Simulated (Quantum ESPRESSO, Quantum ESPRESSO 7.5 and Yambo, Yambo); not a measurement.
## ZrSeS (1T monolayer (Janus)): G0W0 with and without spin-orbit coupling

Is the spin-orbit change of the gap of ZrSeS (1T monolayer (Janus)) the same in DFT and in GW?

Program: Quantum ESPRESSO 7.5 and Yambo 5.3.0. Level of theory: PBE and many-body steps on it, plane waves. Results are calculated unless marked as measured.

## 1. The structure

The cell holds 3 atoms: 1 Zr, 1 S and 1 Se. Its edges and angles: a = 3.748 Å, b = 3.748 Å, c = 16.000 Å, α = 90.0°, β = 90.0°, γ = 120.0°. Vacuum lies along c.

The structure was relaxed with PBE. The runs that relaxed it are not among those shown.

## 2. Empty states on the mesh, 6×6×1 mesh, 84 bands

This step: Quantum ESPRESSO 7.5; DFT, PBE, plane waves, norm-conserving pseudopotentials.

The sums over transitions need many empty states on a uniform mesh; this step solves for them.

The input, pw.in:

```
&control
  calculation = 'nscf'
  prefix = 'x'
  outdir = 'o'
  pseudo_dir = 'pseudo'
/
&system
  ibrav = 0
  nat = 3
  ntyp = 3
  ecutwfc = 104.0
  nbnd = 84
  force_symmorphic = .true.
/
&electrons
  conv_thr = 1e-9
  electron_maxstep = 80
  diago_full_acc = .true.
  diago_thr_init = 5e-6
/
ATOMIC_SPECIES
  Zr 91.224 Zr.upf
  S 32.06 S.upf
  Se 78.971 Se.upf
CELL_PARAMETERS angstrom
  3.7479602731 0.0000000002 0.0000000000
  -1.8739801368 3.2458288088 0.0000000000
  0.0000000000 0.0000000000 16.0000000000
ATOMIC_POSITIONS crystal
  Zr 0.0000000000 0.0000000000 0.5051880400
  S 0.3333333333 0.6666666667 0.5917507882
  Se 0.6666666667 0.3333333333 0.4030611718
K_POINTS automatic
  6 6 1 0 0 0
```

On the command line:

```bash
OMP_NUM_THREADS=1 mpirun -n 4 pw.x -nk 4 -in pw.in > pw.out
```

The log of the run:

```text
Program PWSCF v.7.5 starts

     This program is part of the open-source Quantum ESPRESSO suite
     for quantum simulation of materials; please cite
         "P. Giannozzi et al., J. Phys.:Condens. Matter 21 395502 (2009);
         "P. Giannozzi et al., J. Phys.:Condens. Matter 29 465901 (2017);
         "P. Giannozzi et al., J. Chem. Phys. 152 154105 (2020);
     in publications or presentations arising from this work. More details at

     Atomic positions and unit cell read from directory:
     o/x.save/

     Message from routine setup:
[...]
-207.4216-146.9073-146.9073-146.8952 -49.8471 -47.0888 -47.0888 -47.0784
[...]
20.6759  21.2913  21.5277  22.0586  22.1594  22.7062  22.8164  23.8159
    24.0766  24.0966  24.8122  24.8902  25.1297  25.1703  25.3979  25.6770
    26.0135  26.3129  26.5419  26.8885

          k = 0.0000-0.5774 0.0000 ( 23484 PWs)   bands (ev):

     [... further k-points ...]

     highest occupied, lowest unoccupied level (ev):    -0.5337    0.2226

     XML data file, pseudopotentials, collected wavefunctions

=------------------------------------------------------------------------------=
   JOB DONE.
=------------------------------------------------------------------------------=
```

Run time: 38 s. Hardware: 4 MPI ranks of Arm Neoverse V1, shared host; peak memory 1.1 GiB.

Numbers from this step:

* gap: 0.7563 eV
* k of the valence top: 0, 0, 0
* k of the conduction bottom: 0, -0.5, 0
* least direct gap: 1.265 eV
* k points computed: 7
* lowest point of the top converged band, above the valence top: 26.12 eV

On this mesh the gap is 0.756 eV.

The density comes from a self-consistent run that is not shown.

## 3. Conversion and set-up

This step: Yambo 5.3.0; conversion and set-up on PBE, plane waves, norm-conserving pseudopotentials.

The states are converted to the many-body program's format and the q mesh is built.

On the command line:

```bash
(cd o/x.save; p2y > p2y.log; mv SAVE ../..); yambo > setup.log
```

The log of the run:

```text
 Yambo, version 5.3.0

 [02] CORE Variables Setup
 =========================

  [02.01] Unit cells
  ==================

  Cell kind             :  HCP
  Atoms in the cell     :  Zr  S  Se
  number of Zr atoms    :  1
  number of S  atoms    :  1
  number of Se atoms    :  1

  List of atomic masses
  Mass of Zr    :  91.22400
  Mass of S     :  32.06000
  Mass of Se    :  78.97100

  List of atomic coordinates    : [cc]
  Zr1       :   0.00000   0.00000  15.27467  order 1
  S1       : -0.66909E-09   4.0892       17.892      order 2
[...]
BZ  Q-points                                      :   36

 K/Q-points units:
 rlu = crystal or reduced units; cc = cartesian coordinates; iku = interal k-units

 Q [1]          [rlu]:  0.000000  0.000000  0.000000
 Q [2]          [rlu]: -0.90732E-17  0.16667       0.0000
 Q [3]          [rlu]: -0.18146E-16  0.33333       0.0000
 Q [4]          [rlu]:  0.27220E-16 -0.50000       0.0000
 Q [5]          [rlu]:  0.166667  0.166667  0.000000
 Q [6]          [rlu]:  0.166667  0.333333  0.000000
 Q [7]          [rlu]:  0.333333  0.333333  0.000000

  [03.01] X indexes
  =================

   [03.01.01] Sigma indexes
   ========================

 [06] Game Over & Game summary
```

## 4. Scalar-relativistic

G0W0 replaces the xc potential by the self-energy, built once from these orbitals. Only a window of levels is corrected, while the sums run over the empty bands that the input names.

This step: G0W0 on PBE, plane waves, norm-conserving pseudopotentials.

The input, gw1.in:

```
HF_and_locXC
gw0
dyson
ppa
em1d
rim_cut
rim_w
RandQpts= 3000000
RandGvec= 100 RL
CUTGeo= "slab z"
RandGvecW= 9 RL
EXXRLvcs= 104 Ry
VXCRLvcs= 416 Ry
Chimod= "HARTREE"
% BndsRnXp
 1 | 84 |
%
NGsBlkXp= 5.5 Ry
% LongDrXp
 1 | 1 | 0 |
%
% GbndRnge
 1 | 84 |
%
DysSolver= "n"
ExtendOut
PPAPntXp= 27.21138 eV
% QPkrange
 1 | 1 | 20 | 23 |
 4 | 4 | 20 | 23 |
%
```

On the command line:

```bash
OMP_NUM_THREADS=1 mpirun -n 4 yambo -F gw1.in -J gw1 -C gw1 > gw1.log
```

The log of the run:

```text
 Yambo, version 5.3.0

 [02] CORE Variables Setup
 =========================

  [... cell, symmetries and grids as in the set-up ...]

  [02.05] Energies & Occupations
  ==============================

  [X] === General ===
  [X] Electronic Temperature                        :  0.000000  0.000000 [eV K]
  [X] Bosonic    Temperature                        :  0.000000  0.000000 [eV K]
  [X] Finite Temperature mode                       : no
  [X] El. density                                   :  0.21578E+24 [cm-3]
  [X] Fermi Level                                   : -0.533677 [eV]

  [X] === Gaps and Widths ===
  [X] Conduction Band Min                           :  0.756325 [eV]
  [X] Valence Band Max                              :  0.000000 [eV]
  [X] Filled Bands                                  :  21
  [X] Empty Bands                                   :   22   84
  [X] Direct Gap                                    :  1.264747 [eV]
  [X] Direct Gap localized at k                     :  1
  [X] Indirect Gap                                  :  0.756325 [eV]
  [X] Indirect Gap between kpts                     :   1   4
  [X] Last valence band width                       :  1.873575 [eV]
  [X] 1st conduction band width                     :  1.207903 [eV]

 [03] Transferred momenta grid and indexing
 ==========================================

 IBZ Q-points                                      :   7
 BZ  Q-points                                      :   36

 K/Q-points units:
 rlu = crystal or reduced units; cc = cartesian coordinates; iku = interal k-units

 Q [1]          [rlu]:  0.000000  0.000000  0.000000
 Q [2]          [rlu]: -0.90732E-17  0.16667       0.0000
 Q [3]          [rlu]: -0.18146E-16  0.33333       0.0000
 Q [4]          [rlu]:  0.27220E-16 -0.50000       0.0000
 Q [5]          [rlu]:  0.166667  0.166667  0.000000
 Q [6]          [rlu]:  0.166667  0.333333  0.000000
 Q [7]          [rlu]:  0.333333  0.333333  0.000000

 [04] Coloumb potential Random Integration (RIM)
 ===============================================

 Performing RIM of v_slab

  [04.01] RIM initialization
  ==========================

  * Diagonal components only detected *

  8 x (sBL volume)        :  0.041965 [a.u.]
  sBZ random points       :  3000000
  Points outside the sBZ  :  24001124
  RL volume               :  0.188844 [a.u.]
  Integrated volume       :  0.188835 [a.u.]

  [04.02] RIM integrals
  =====================

  Gamma point sphere radius             :  0.040088 [a.u.]
  Points outside the sphere             :  2398760
  [Int_sBZ(q=0) 1/q^2]*(Vol_sBZ)^(-1/3) =:  7.546338
                                 should be <:  7.795600

  Summary of Coulomb integrals for non-metallic bands |Q|[au] RIM/Bare

  Q [1] 0.100000E-4 0.968025 * Q [2] 0.170728 1.024959
  Q [5] 0.295709 1.031685 * Q [3] 0.341456 1.027770
  Q [6] 0.451703 1.018638 * Q [4] 0.512183 1.015183
  Q [7] 0.591418 1.011376
  Non-periodic chartesian directions : none
  Optical renormalization            :  30.23562 [au]
  Polarizability dimension           : length

 [05] Coloumb potential CutOffslab
 =================================

 Cut directionsZ
 Slab Cutoff:Z
 Symmetry test passed : yes

 [06] Dipoles
 ============

  [06.01] Setup: observables and procedures
  =========================================

  [WARNING] [x,Vnl] slows the Dipoles computation. To neglect it rename the ns.kb_pp file

 [07] Dynamic Dielectric Matrix (PPA)
 ====================================

 [WR./gw1//ndb.pp]---------------------------------------------------------------
  Brillouin Zone Q/K grids (IBZ/BZ)                :    7   36    7   36
  RL vectors                                       :  27631 [WF]
  Coulomb cutoff potential                         : slab z
  Electronic Temperature                           :  0.000000 [K]
  Bosonic    Temperature                           :  0.000000 [K]
  PPA    diel. fun.  energies                      : Perdew, Burke & Ernzerhof(X)+Perdew, Burke & Ernzerhof(C)
[...]
RL vectors in the sum                            :  27631
  [r,Vnl] included                                 : yes
  Field direction                                  :  0.707107E-5  0.707107E-5   0.00000
  BZ energy Double Grid                            : no
  BZ energy DbGd points                            : 0
  BZ Q point size factor                           : -1.000000
  X Optical Averaged directions                    : none

 [08] Local Exchange-Correlation + Non-Local Fock
 ================================================

 [VXC] Plane waves :  188069
 [EXS] Plane waves :  23619

 QP @ state[ 1 ] K range:  1  1
 QP @ state[ 1 ] b range:  20  23
 QP @ state[ 2 ] K range:   4   4
 QP @ state[ 2 ] b range:  20  23

 [xc] Functional : Perdew, Burke & Ernzerhof(X)+Perdew, Burke & Ernzerhof(C)
 [xc] LIBXC used to calculate xc functional
  PP Number of Atomic Species                      :  3
  NLCC RL compoments                               :  188069
  PP Number of Atomic Species                      :  3
  NLCC RL compoments                               :  188069

 [xc] E_xc :  -33.42293 [Ha]
      E_xc :  -66.84586 [Ry]

  Local XC kind (lXC) : Perdew, Burke & Ernzerhof(X)+Perdew, Burke & Ernzerhof(C)
  Non-Local XC kind (nlXC) : Hartree-Fock

  Corrections @ K [1] :  [eV]
 <20|nlXC|20> = -16.17887  0.86875E-17 <20|lXC|20> = -14.29774  0.37763E-15
 <21|nlXC|21> = -16.17885  0.39249E-17 <21|lXC|21> = -14.29773  0.37763E-15
 <22|nlXC|22> = -8.657900 -0.55314E-17 <22|lXC|22> = -13.95976  0.18882E-15
 <23|nlXC|23> = -8.657902  0.22196E-17 <23|lXC|23> = -13.95977 -0.18882E-15

  Corrections @ K [4] :  [eV]
 <20|nlXC|20> = -15.98043 -0.12854E-16 <20|lXC|20> = -13.12699 -0.18882E-15
 <21|nlXC|21> = -16.25835  0.17775E-17 <21|lXC|21> = -13.78068  0.82607E-16
 <22|nlXC|22> = -8.492900  0.19797E-17 <22|lXC|22> = -13.00988  0.000000
 <23|nlXC|23> = -8.659536  0.61529E-18 <23|lXC|23> = -15.21560  0.37763E-15

 [09] Dyson equation: Newton solver
 ==================================

  [09.01] RIM-W interpolation
  ===========================

  [WARNING] RIM-W works only for 2D semiconductors with slab cutoff
  Found compatible q grid: 2D
  q_min[ 1 ]:  0.16667      0.57754E-11   0.0000     [rlu]
   0.166667  0.083333  0.000000 [iku]
  q_min[ 2 ]:  0.90732E-17  0.16667       0.0000     [rlu]
  -0.10270E-10  0.16667       0.0000     [iku]
  G-vectors :   9
  G-vectors loaded:   63
  Number of interpolated frequencies:  2

  Evaluating coefficients q = 0
  Evaluating coefficients q = 0

  [09.02] RIM-W integrals
  =======================

  8 x (sBL volume)        :  0.041965 [a.u.]
  sBZ random points       :  3000000
  Points outside the sBZ  :  24001124
  RL volume               :  0.188844 [a.u.]
  Integrated volume       :  0.188835 [a.u.]

  [09.03] RIM integrals
  =====================

  Comparison between head Wc = W - v averages: < Wc > [au] RIM-W/RIM

   < -Wc [Q = 1] > 0.372735E-1 0.612559E-4 * < -Wc [Q = 2] > 0.004989 0.004809
   < -Wc [Q = 3] > 0.901970E-3 0.883923E-3 * < -Wc [Q = 4] > 0.308483E-3 0.305319E-3
   < -Wc [Q = 5] > 0.001312 0.001281 * < -Wc [Q = 6] > 0.433585E-3 0.428591E-3
   < -Wc [Q = 7] > 0.208107E-3 0.206685E-3

  Comparison between head Wc = W - v averages: < Wc > [au] RIM-W/RIM

   < -Wc [G = 1,G`=0] > 0.372735E-1 0.612559E-4 * < -Wc [G = 2,G`=0] >-0.002103 0.000000
   < -Wc [G = 3,G`=0] >-0.002104 0.000000 * < -Wc [G = 4,G`=0] > 0.317549E-4  0.00000
   < -Wc [G = 5,G`=0] > 0.317735E-4  0.00000 * < -Wc [G = 6,G`=0] > 0.127286E-3  0.00000
   < -Wc [G = 7,G`=0] > 0.127254E-3  0.00000 * < -Wc [G = 8,G`=0] >-0.308530E-4  0.00000
   < -Wc [G = 9,G`=0] >-0.308473E-4  0.00000

 [10] G0W0 (W PPA)
 =================

 [  GW  ] Bands range     :    1   84
 [GW/PPA] G damping       :  0.100000 [eV]

 QP @ state[ 1 ] K range:  1  1
 QP @ state[ 1 ] b range:  20  23
 QP @ state[ 2 ] K range:   4   4
 QP @ state[ 2 ] b range:  20  23

  Sc/G bands                                       :    1   84
  Sc/G damping                                     :  0.100000 ev
  Sc bands terminator                              : no
  Sx RL components                                 :  23619

  QP @ state[ 1 ] K range                          :  1  1
  QP @ state[ 1 ] b range                          :  20  23
  QP @ state[ 2 ] K range                          :   4   4
  QP @ state[ 2 ] b range                          :  20  23
  GF energies kind                                 : Perdew, Burke & Ernzerhof(X)+Perdew, Burke & Ernzerhof(C)
  GF WF`s kind                                     : Perdew, Burke & Ernzerhof(X)+Perdew, Burke & Ernzerhof(C)
  Xs energies kind                                 : Perdew, Burke & Ernzerhof(X)+Perdew, Burke & Ernzerhof(C)
  Xs WF`s kind                                     : Perdew, Burke & Ernzerhof(X)+Perdew, Burke & Ernzerhof(C)

 [14] Game Over & Game summary
```

This step gave:

```yaml
g0w0_gap_on_the_points_computed: 1.891 eV
starting_gap_on_the_mesh: 0.7563 eV
k_of_the_valence_top: 0, 0, 0
k_of_the_conduction_bottom: 0, -0.5, 0
least_direct_g0w0_gap_on_the_computed_points: 2.595 eV
z_at_the_valence_top: 0.7410
z_at_the_conduction_bottom: 0.7395
```

The gap on the mesh goes from 0.76 eV to 1.89 eV, a correction of +1.13 eV.

## 5. Empty states on the mesh, 6×6×1 mesh, 168 bands

This step: Quantum ESPRESSO 7.5; DFT, PBE with spin-orbit coupling, plane waves, norm-conserving pseudopotentials.

Changes to pw.in since step 2:

```diff
@@ -11,4 +11,6 @@
   ecutwfc = 104.0
-  nbnd = 84
+  nbnd = 168
   force_symmorphic = .true.
+  noncolin = .true.
+  lspinorb = .true.
 /
```

On the command line:

```bash
OMP_NUM_THREADS=1 mpirun -n 4 pw.x -nk 4 -in pw.in > pw.out
```

The log of the run:

```text
[banner, memory and clock lines left out]
Program PWSCF v.7.5 starts

     Atomic positions and unit cell read from directory:
     o/x.save/

     Message from routine setup:
     using ibrav=0 with symmetry is DISCOURAGED, use correct ibrav instead

     G-vector sticks info

     bravais-lattice index     =            0
     lattice parameter (alat)  =       7.0826  a.u.
     unit-cell volume          =    1313.5215 (a.u.)^3
     number of atoms/cell      =            3
     number of atomic types    =            3
     number of electrons       =        42.00
[...]
[... 9 further rows ...]
[...]
k =-0.0000 0.3849 0.0000 ( 23546 PWs)   bands (ev):

  -207.3344-207.3344-150.8113-150.8113-144.9440-144.9440-144.9359-144.9359
[...]
[... 9 further rows ...]
    25.1298  25.1301  25.1689  25.1727  25.3988  25.3991  25.6756  25.6808
    26.0097  26.0197  26.3130  26.3134  26.5424  26.5433  26.8891  26.8894

          k = 0.0000-0.5774 0.0000 ( 23484 PWs)   bands (ev):

     [... further k-points ...]

     highest occupied, lowest unoccupied level (ev):    -0.4167    0.2268

     XML data file, pseudopotentials, collected wavefunctions
```

The job ended after 3.7 min (4 MPI ranks; peak memory 3.1 GiB; 15 min of CPU time).

This step gave:

```yaml
gap: 0.6435 eV
k_of_the_valence_top: 0, 0, 0
k_of_the_conduction_bottom: 0, -0.5, 0
least_direct_gap: 1.149 eV
k_points_computed: 7
lowest_point_of_the_top_converged_band_above_the_valence_top: 26.00 eV
```

On this mesh the gap is 0.643 eV.

The density comes from a self-consistent run that is not shown, made with spin-orbit coupling and fully relativistic files.

[end of part 1 of 2]

[Paths, hosts, dates, memory and timing lines, banners, echoed tables and standing remarks are left out of the program output.]

[Logs are printed without paths, hosts, clocks, repeated set-up lines and the standing remarks that a program may print on its own settings, such as how far it seeks lower states.]

[Runs of the session that timed out or met a known fault of the program may be left out.]

[Hosts, paths, dates, database ids (printed as entryN), source tags and the programs' standing remarks are cut or masked in the printed files.]
